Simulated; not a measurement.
# One crystal, many levels of theory: BiP (buckled honeycomb monolayer)

What gap does each level of theory give for BiP (buckled honeycomb monolayer), and in what time?

Calculated with an electronic-structure code; density functionals, hybrids and G0W0, plane waves, PAW.

Report form: the programs' logs are mostly left out.

In doubt: masses and optical values from hybrid runs of this build are listed as unsure, which bears on the screening that GW takes from such a start.

## (1) The starting structure

The cell holds 2 atoms: 1 P and 1 Bi. Its edges and angles: a = 3.817 Å, b = 3.817 Å, c = 26.200 Å, α = 90.0°, β = 90.0°, γ = 120.0°. Vacuum lies along c.

The structure was relaxed with PBEsol. In the band run's own cell and settings the largest force is 0.06 eV/Å. The runs that relaxed it are not among those shown. Spin-orbit coupling is left out unless a step names it. The Coulomb interaction is cut off across the vacuum.

The logs state that the PAW files were generated under PBE.

## (2) PBEsol on the 6×6×1 mesh

Levels along a band path and on the mesh show where this functional puts the band edges.

This step: DFT, PBEsol, plane waves, PAW; PAW set soft_1.

Input file input.yaml:

```yaml
crystal:
  lattice:
    - [3.8173747469, 0.0, 0.0]
    - [-1.9086873734, 3.3059435066, 0.0]
    - [0.0, 0.0, 26.2]
  atoms:
    - { symbol: P, position: [0.3333333333, 0.6666666667, 0.4718319318] }
    - { symbol: Bi, position: [0.6666666667, 0.3333333333, 0.5281680682] }
  periodic: [true, true, false]
kpoints:
  mp_grid: { grid: [6, 6, 1] }
  band_path:
    path:
      - [0, 0, 0]
      - [0.5, 0, 0]
      - [0.3333333333333, 0.3333333333333, 0]
      - [0, 0, 0]
    npoints: 10
hamiltonian:
  xc: pbesol
  pseudopotentials: { kind: paw, paw: { folder: soft_1 }, xc_functional: pbe }
scf:
  occupations: { method: fermi_dirac, width: 0.02 }
  n_extra_bands: 4
output:
  eigenvalues: true
  forces: true
  stress: true
  write_density: true
  write_potential: true
  elf: true
  volumetric_format: npy
```

Started as:

```bash
> dft run input.yaml --threads 4 --pin off --max-ram 17510MiB --backend cpu --events-out ev --progress --plain --runs-dir out
```

Run time: 3.1 s. Hardware: 4 threads of Arm Neoverse V1, shared host; peak memory 0.52 GiB; 11 s of CPU time.

This step gave:

* filled bands: 10
* gap: 1.429 eV
* valence top at: Γ
* conduction bottom at: k = (0.300, 0.000, 0.000)
* least direct gap: 1.508 eV
* cell height: 26.2 Å
* thickness between outer atoms: 1.476 Å
* ionisation potential (top face): 4.450 eV
* electron affinity (top face): 3.021 eV

Over mesh and path the gap is 1.429 eV, from k = Γ to k = (0.300, 0.000, 0.000). The least direct gap found is 1.508 eV, at k = Γ. On the 6×6×1 mesh alone the same run gives 1.439 eV, so that mesh misses an edge of PBEsol: 1.439 − 1.429 = +0.010 eV.

## (3) PBEsol+SOC on the 9×9×1 mesh

This run has two-component orbitals with spin-orbit coupling.

This step: DFT, PBEsol with spin-orbit coupling, plane waves, PAW; PAW set soft_1.

input.yaml, the sections that differ from step 2:

```yaml
kpoints:
  mp_grid: { grid: [9, 9, 1] }
  band_path:
    path:
      - [0, 0, 0]
      - [0.5, 0, 0]
      - [0.3333333333333, 0.3333333333333, 0]
      - [0, 0, 0]
    npoints: 10
hamiltonian:
  xc: pbesol
  pseudopotentials: { kind: paw_fr, paw: { folder: soft_1 }, xc_functional: pbe }
scf:
  occupations: { method: fixed }
  n_extra_bands: 8
magnetization:
  noncollinear: true
  spin_orbit: true
# crystal, output: as in step 2
```

Elapsed: 21 s, on 4 threads; peak memory 1.1 GiB; 80 s of CPU time.

Numbers from this step:

```
filled bands                    : 20
gap                             : 1.065 eV
valence top at                  : Γ
conduction bottom at            : k = (0.300, 0.000, 0.000)
least direct gap                : 1.272 eV
cell height                     : 26.2 Å
thickness between outer atoms   : 1.476 Å
ionisation potential (top face) : 4.270 eV
electron affinity (top face)    : 3.205 eV
```

Over mesh and path the gap is 1.065 eV, from k = Γ to k = (0.300, 0.000, 0.000). The least direct gap found is 1.272 eV, at k = Γ. On the 9×9×1 mesh alone the same run gives 1.070 eV, so that mesh misses an edge of PBEsol+SOC: 1.070 − 1.065 = +0.005 eV. PBEsol+SOC against PBEsol: 1.065 − 1.429 = −0.364 eV. The runs also differ in mesh (6×6×1 and 9×9×1), so how much of this comes from spin-orbit coupling alone is not known.

## (4) r2SCAN on the 9×9×1 mesh

r2SCAN is a meta-GGA: it depends on the kinetic-energy density as well as on the density and its gradient.

This step: DFT, r2SCAN, plane waves, PAW; PAW set soft_1.

input.yaml, the sections that differ from step 3:

```yaml
kpoints:
  mp_grid: { grid: [9, 9, 1] }
  band_path:
    path:
      - [0.0, 0.0, 0.0]
      - [0.5, 0.0, 0.0]
      - [0.3333333333, 0.3333333333, 0.0]
      - [0.3, 0.0, 0.0]
    npoints: 1
hamiltonian:
  xc: r2scan
  pseudopotentials: { kind: paw, paw: { folder: soft_1 } }
scf:
  occupations: { method: fixed }
  n_extra_bands: 4
# crystal, output: as in step 3
# magnetization: removed
```

Run time: 8.1 s. Hardware: 4 threads; peak memory 1.1 GiB.

This step gave:

```
gap                             : 1.752 eV
valence top at                  : k = Γ
conduction bottom at            : k = (0.300, 0.000, 0.000)
least direct gap                : 1.924 eV
ionisation potential (top face) : 4.566 eV
electron affinity (top face)    : 2.814 eV
```

Over mesh and listed points the gap is 1.752 eV, from k = Γ to k = (0.300, 0.000, 0.000). The least direct gap found is 1.924 eV, at k = Γ. On the 9×9×1 mesh alone the same run gives 1.756 eV, so that mesh misses an edge of r2SCAN: 1.756 − 1.752 = +0.004 eV. r2SCAN against PBEsol: 1.752 − 1.429 = +0.323 eV. The runs also differ in mesh (6×6×1 and 9×9×1) and plane-wave cutoff (420 eV and 500 eV), so how much of this comes from the functional alone is not known. The program's warnings for this run: xc potential rough in thin density.

## (5) HSE06 on the 6×6×1 mesh

HSE06 mixes in a quarter of exact exchange at short range.

This step: DFT, HSE06, plane waves, PAW; PAW set soft_1.

input.yaml: that of step 4 with these lines changed.

```diff
@@ -10,3 +10,3 @@
 kpoints:
-  mp_grid: { grid: [9, 9, 1] }
+  mp_grid: { grid: [6, 6, 1] }
   band_path:
@@ -19,3 +19,3 @@
 hamiltonian:
-  xc: r2scan
+  xc: hse06
   pseudopotentials: { kind: paw, paw: { folder: soft_1 } }
@@ -24,9 +24,4 @@
   n_extra_bands: 4
+  convergence: { dr2_threshold: 1.0e-10 }
 output:
   eigenvalues: true
-  forces: true
-  stress: true
-  write_density: true
-  write_potential: true
-  elf: true
-  volumetric_format: npy
```

Wall time 56 s (4 threads); peak memory 1.7 GiB.

Numbers from this step:

```yaml
gap: 2.037 eV
valence_top_at: Γ
conduction_bottom_at: k = (0.300, 0.000, 0.000)
least_direct_gap: 2.199 eV
ionisation_potential_top_face: 4.734 eV
electron_affinity_top_face: 2.697 eV
exact_exchange_fraction: 0.25
```

Over mesh and listed points the gap is 2.037 eV, from k = Γ to k = (0.300, 0.000, 0.000). The least direct gap found is 2.199 eV, at k = Γ. HSE06 against PBEsol: 2.037 − 1.429 = +0.608 eV, with the same mesh, files and cutoff, and both edges at the same k points.

## (6) PBE0 on the 6×6×1 mesh

PBE0 mixes in a quarter of exact exchange at all distances.

This step: DFT, PBE0, plane waves, PAW; PAW set soft_1.

input.yaml: that of step 5 with these lines changed.

```diff
@@ -19,3 +19,3 @@
 hamiltonian:
-  xc: hse06
+  xc: pbe0
   pseudopotentials: { kind: paw, paw: { folder: soft_1 } }
@@ -24,4 +24,7 @@
   n_extra_bands: 4
-  convergence: { dr2_threshold: 1.0e-10 }
 output:
   eigenvalues: true
+  write_density: true
+  write_potential: true
+  elf: true
+  volumetric_format: npy
```

Wall time 56 s (4 threads); peak memory 1.8 GiB; 3.5 min of CPU time.

This step gave:

* gap: 2.670 eV
* valence top at: Γ
* conduction bottom at: k = (0.300, 0.000, 0.000)
* least direct gap: 2.830 eV
* ionisation potential (top face): 5.047 eV
* electron affinity (top face): 2.377 eV
* exact-exchange fraction: 0.25

Over mesh and listed points the gap is 2.670 eV, from k = Γ to k = (0.300, 0.000, 0.000). The least direct gap found is 2.830 eV, at k = Γ. On the 6×6×1 mesh alone the same run gives 2.678 eV, so that mesh misses an edge of PBE0: 2.678 − 2.670 = +0.008 eV. PBE0 against HSE06: 2.670 − 2.037 = +0.633 eV, with the same mesh, files and cutoff, and both edges at the same k points. The program's warnings for this run: xc potential rough in thin density.

## (7) G0W0@PBEsol, 6×6×1 mesh, 641 empty bands, screening to 90 eV, PAW set soft_1 files

G0W0 replaces the xc potential by a self-energy built once from the orbitals of the start. Levels are corrected in the window of bands that the input names, at points of the mesh.

This step: G0W0 on PBEsol, plane waves, PAW; PAW set soft_1.

Input file input.yaml:

```yaml
crystal:
  lattice:
    - [3.8173747469, 0.0, 0.0]
    - [-1.9086873734, 3.3059435066, 0.0]
    - [0.0, 0.0, 26.2]
  atoms:
    - { symbol: P, position: [0.3333333333, 0.6666666667, 0.4718319318] }
    - { symbol: Bi, position: [0.6666666667, 0.3333333333, 0.5281680682] }
  periodic: [true, true, false]
kpoints:
  mp_grid: { grid: [6, 6, 1] }
hamiltonian:
  xc: pbesol
  pseudopotentials: { kind: paw, paw: { folder: soft_1 }, xc_functional: pbe }
scf:
  occupations: { method: fixed }
  convergence: { dr2_threshold: 1.0e-10 }
gw:
  n_empty_bands: 641
  ecut_chi: 90.0
  qp_bands: [v2, c2]
  qp_kpoints: band_edges
  screening: { model: contour_deformation }
```

It took 7.2 min on 4 threads; peak memory 7.3 GiB; 28 min of CPU time.

This step gave:

```
bands summed                                    : 651
plane waves in the screening matrix             : 587
G0W0 gap over the corrected points              : 2.195 eV
k of the valence top                            : 0, 0, 0
k of the conduction bottom                      : 0, 0.3333, 0
starting gap on the mesh                        : 1.439 eV
Z at the valence top                            : 0.7025
Z at the conduction bottom                      : 0.7234
least direct G0W0 gap over the corrected points : 2.364 eV
```

Over all 7 irreducible mesh points the G0W0 gap is 2.195 eV, from k = Γ to k = (0.000, 0.333, 0.000). The PBEsol gap of this run on the mesh is 1.439 eV. The two states that bound the G0W0 gap lie that far apart at the start, so the correction of the gap is 2.195 − 1.439 = +0.756 eV.

## (8) G0W0@HSE06, 6×6×1 mesh, 297 empty bands, screening to 54 eV, PAW set soft_1 files

This step: G0W0 on HSE06, plane waves, PAW; PAW set soft_1.

input.yaml, the sections that differ from step 7:

```yaml
hamiltonian:
  xc: hse06
  pseudopotentials: { kind: paw, paw: { folder: soft_1 } }
scf:
  occupations: { method: fixed }
gw:
  n_empty_bands: 297
  ecut_chi: 54.0
  qp_bands: [v2, c2]
  qp_kpoints: band_edges
  screening: { model: contour_deformation }
# crystal, kpoints: as in step 7
```

The job ended after 4.3 min (4 threads; peak memory 2 GiB).

Numbers from this step:

| Item | Value |
| --- | --- |
| bands summed | 307 |
| plane waves in the screening matrix | 283 |
| G0W0 gap over the corrected points | 2.504 eV |
| k of the valence top | 0, 0, 0 |
| k of the conduction bottom | 0, 0.3333, 0 |
| starting gap on the mesh | 2.037 eV |
| Z at the valence top | 0.7498 |
| Z at the conduction bottom | 0.7690 |
| least direct G0W0 gap over the corrected points | 2.740 eV |

Over all 7 irreducible mesh points the G0W0 gap is 2.504 eV, from k = Γ to k = (0.000, 0.333, 0.000). The HSE06 gap of this run on the mesh is 2.037 eV. The two states that bound the G0W0 gap lie that far apart at the start, so the correction of the gap is 2.504 − 2.037 = +0.467 eV. G0W0@HSE06 against G0W0@PBEsol with 307 bands (a further run, in the table below): 2.504 − 2.090 = +0.414 eV, with the same mesh, files and cutoffs, and both edges at the same k points.

## (9) Gap and time by level

Each gap is the least one over the points named; times are wall times on shared hosts, not benchmarks. A G0W0 time includes the run's own self-consistent start. Runs with listed points see these and the mesh alone, so an edge that moves elsewhere is missed. Rows marked * are further runs, not shown as steps, whose inputs differ from the G0W0 step on the same start in the columns given; solver thresholds can differ too.

| level | mesh | files, cutoff | bands summed, screening | points | gap (eV) | valence top | conduction bottom | least direct gap (eV) | time |
| --- | --- | --- | --- | --- | --- | --- | --- | --- | --- |
| PBEsol | 6×6×1 | soft_1 PAW, 420 eV | - | mesh and path | 1.429 | Γ | (0.300, 0.000, 0.000) | 1.508 | 3.1 s |
| PBEsol+SOC | 9×9×1 | soft_1 PAW, 420 eV | - | mesh and path | 1.065 | Γ | (0.300, 0.000, 0.000) | 1.272 | 21 s |
| r2SCAN | 9×9×1 | soft_1 PAW, 500 eV | - | mesh and listed points | 1.752 | Γ | (0.300, 0.000, 0.000) | 1.924 | 8.1 s |
| HSE06 | 6×6×1 | soft_1 PAW, 420 eV | - | mesh and listed points | 2.037 | Γ | (0.300, 0.000, 0.000) | 2.199 | 56 s |
| PBE0 | 6×6×1 | soft_1 PAW, 420 eV | - | mesh and listed points | 2.670 | Γ | (0.300, 0.000, 0.000) | 2.830 | 56 s |
| G0W0@PBEsol* | 6×6×1 | soft_1 PAW, 420 eV | 115, 27 eV | all 7 irreducible mesh points | 1.940 | Γ | (0.000, 0.333, 0.000) | 2.168 | 19 s |
| G0W0@PBEsol* | 6×6×1 | soft_1 PAW, 420 eV | 307, 54 eV | all 7 irreducible mesh points | 2.090 | Γ | (0.000, 0.333, 0.000) | 2.292 | 84 s |
| G0W0@PBEsol | 6×6×1 | soft_1 PAW, 420 eV | 651, 90 eV | all 7 irreducible mesh points | 2.195 | Γ | (0.000, 0.333, 0.000) | 2.364 | 7.2 min |
| G0W0@PBEsol* | 9×9×1 | soft_1 PAW, 420 eV | 307, 54 eV | 10 of 12 irreducible mesh points | 2.177 | Γ | (0.000, 0.333, 0.000) | 2.370 | 4.1 min |
| G0W0@PBEsol* | 3×3×1 | soft_1 PAW, 420 eV | 307, 54 eV | all 3 irreducible mesh points | 1.684 | Γ | (0.000, 0.333, 0.000) | 1.891 | 25 s |
| G0W0@HSE06 | 6×6×1 | soft_1 PAW, 420 eV | 307, 54 eV | all 7 irreducible mesh points | 2.504 | Γ | (0.000, 0.333, 0.000) | 2.740 | 4.3 min |

## (10) What came out

```yaml
pbesol_over_mesh_and_path: 1.429 eV
pbesol_soc_over_mesh_and_path: 1.065 eV
r2scan_over_mesh_and_listed_points: 1.752 eV
hse06_over_mesh_and_listed_points: 2.037 eV
pbe0_over_mesh_and_listed_points: 2.670 eV
g0w0_pbesol_651_bands_6x6x1_over_all_7_irreducible_mesh_points: 2.195 eV
g0w0_hse06_over_all_7_irreducible_mesh_points: 2.504 eV
known_limits: finite bands, screening cutoff and k mesh; no spin-orbit coupling in G0W0; screening cutoff under 40 eV in some runs; crude mesh
```

In words: The rows run from 1.065 eV (PBEsol+SOC) to 2.670 eV (PBE0). They differ in mesh, plane-wave cutoff, bands and screening cutoff of G0W0 and the points over which the gap was sought as well as in level, so only pairs that share these are like for like. HSE06 against PBEsol: 2.037 − 1.429 = +0.608 eV, with the same mesh, files and cutoff, and both edges at the same k points. PBE0 against HSE06: 2.670 − 2.037 = +0.633 eV, with the same mesh, files and cutoff, and both edges at the same k points. G0W0@HSE06 against G0W0@PBEsol with 307 bands: 2.504 − 2.090 = +0.414 eV, with the same mesh, files and cutoffs, and both edges at the same k points. G0W0@PBEsol (651 bands, 6×6×1) moves the gap of its own start on the mesh by 2.195 − 1.439 = +0.756 eV, between the same two levels. Over mesh and path, PBEsol puts the conduction bottom at k = (0.300, 0.000, 0.000), where no G0W0 correction was computed. The G0W0 gap over the whole zone is therefore not known from this run; at its settings it can only be equal to or under the 2.195 eV found, and no correction is carried over from another point. For the start itself the gap is 1.429 eV over mesh and path and 1.439 eV on the mesh of the G0W0 run. G0W0@HSE06 moves the gap of its own start on the mesh by 2.504 − 2.037 = +0.467 eV, between the same two levels. Over mesh and listed points, HSE06 puts the conduction bottom at k = (0.300, 0.000, 0.000), which is no corrected point. The start's gap on the mesh of the G0W0 run, 2.037 eV, is no wider than the 2.037 eV found there, so it is not shown that this mesh misses an edge. Levels at other points were not corrected, so a lower G0W0 gap elsewhere in the zone is not ruled out. What spin-orbit coupling does to the G0W0 levels was not computed, so no sum with the G0W0 gap is formed. For G0W0@PBEsol: from 115 bands and 27 eV to 651 bands and 90 eV the gap moves by 2.195 − 1.940 = +0.255 eV (rung by rung 1.940, 2.090, 2.195 eV); bands and screening cutoff rise together, so their parts are not told apart. A line in one over the bands through the two highest rungs gives 2.195 + (2.195 − 2.090) × 307 / (651 − 307) = 2.289 eV, and through the pair below 2.090 + (2.090 − 1.940) × 115 / (307 − 115) = 2.180 eV. The two differ by 0.109 eV, not under the 0.030 eV asked, so the law does not hold well over these rungs and the limit is not known. The other G0W0 rows are shown at one basis each (307 bands), so their distance from the limit is not known here. With the 9×9×1 mesh in place of the 6×6×1 mesh and all else as in the G0W0@PBEsol row with 307 bands, the gap differs by 2.177 − 2.090 = +0.087 eV, and that of the start by 1.445 − 1.439 = +0.006 eV. With the 3×3×1 mesh in place of the 6×6×1 mesh and all else as in the G0W0@PBEsol row with 307 bands, the gap differs by 1.684 − 2.090 = −0.406 eV, and that of the start by 1.377 − 1.439 = −0.062 eV. The G0W0 runs are scalar-relativistic. G0W0 is shown with one set of atomic data (soft_1 PAW), so the error from the files is not known here. A screening cutoff under 40 eV is crude: G0W0@PBEsol with 115 bands at 27 eV. The 3×3×1 mesh is crude for this cell: the images of its supercell lie only 11 Å apart. Failed or unusable runs of this series, left out of the table: G0W0@PBEsol (6×6×1 mesh, soft_1 PAW files, 420 eV, 1177 empty bands) reached its time limit after 25 min.

[Paths, hosts, dates, memory and timing lines, banners, echoed tables and standing remarks are left out of the program output.]

[Logs are printed without paths, hosts, clocks, repeated set-up lines and the standing remarks that a program may print on its own settings, such as how far it seeks lower states.]

[Runs of the session that timed out or met a known fault of the program may be left out.]

[Cells called generated may have been cut or substituted from an entry of the Crystallography Open Database or the Materials Project.]

[Hosts, paths, dates, database ids (printed as entryN), source tags and the programs' standing remarks are cut or masked in the printed files.]
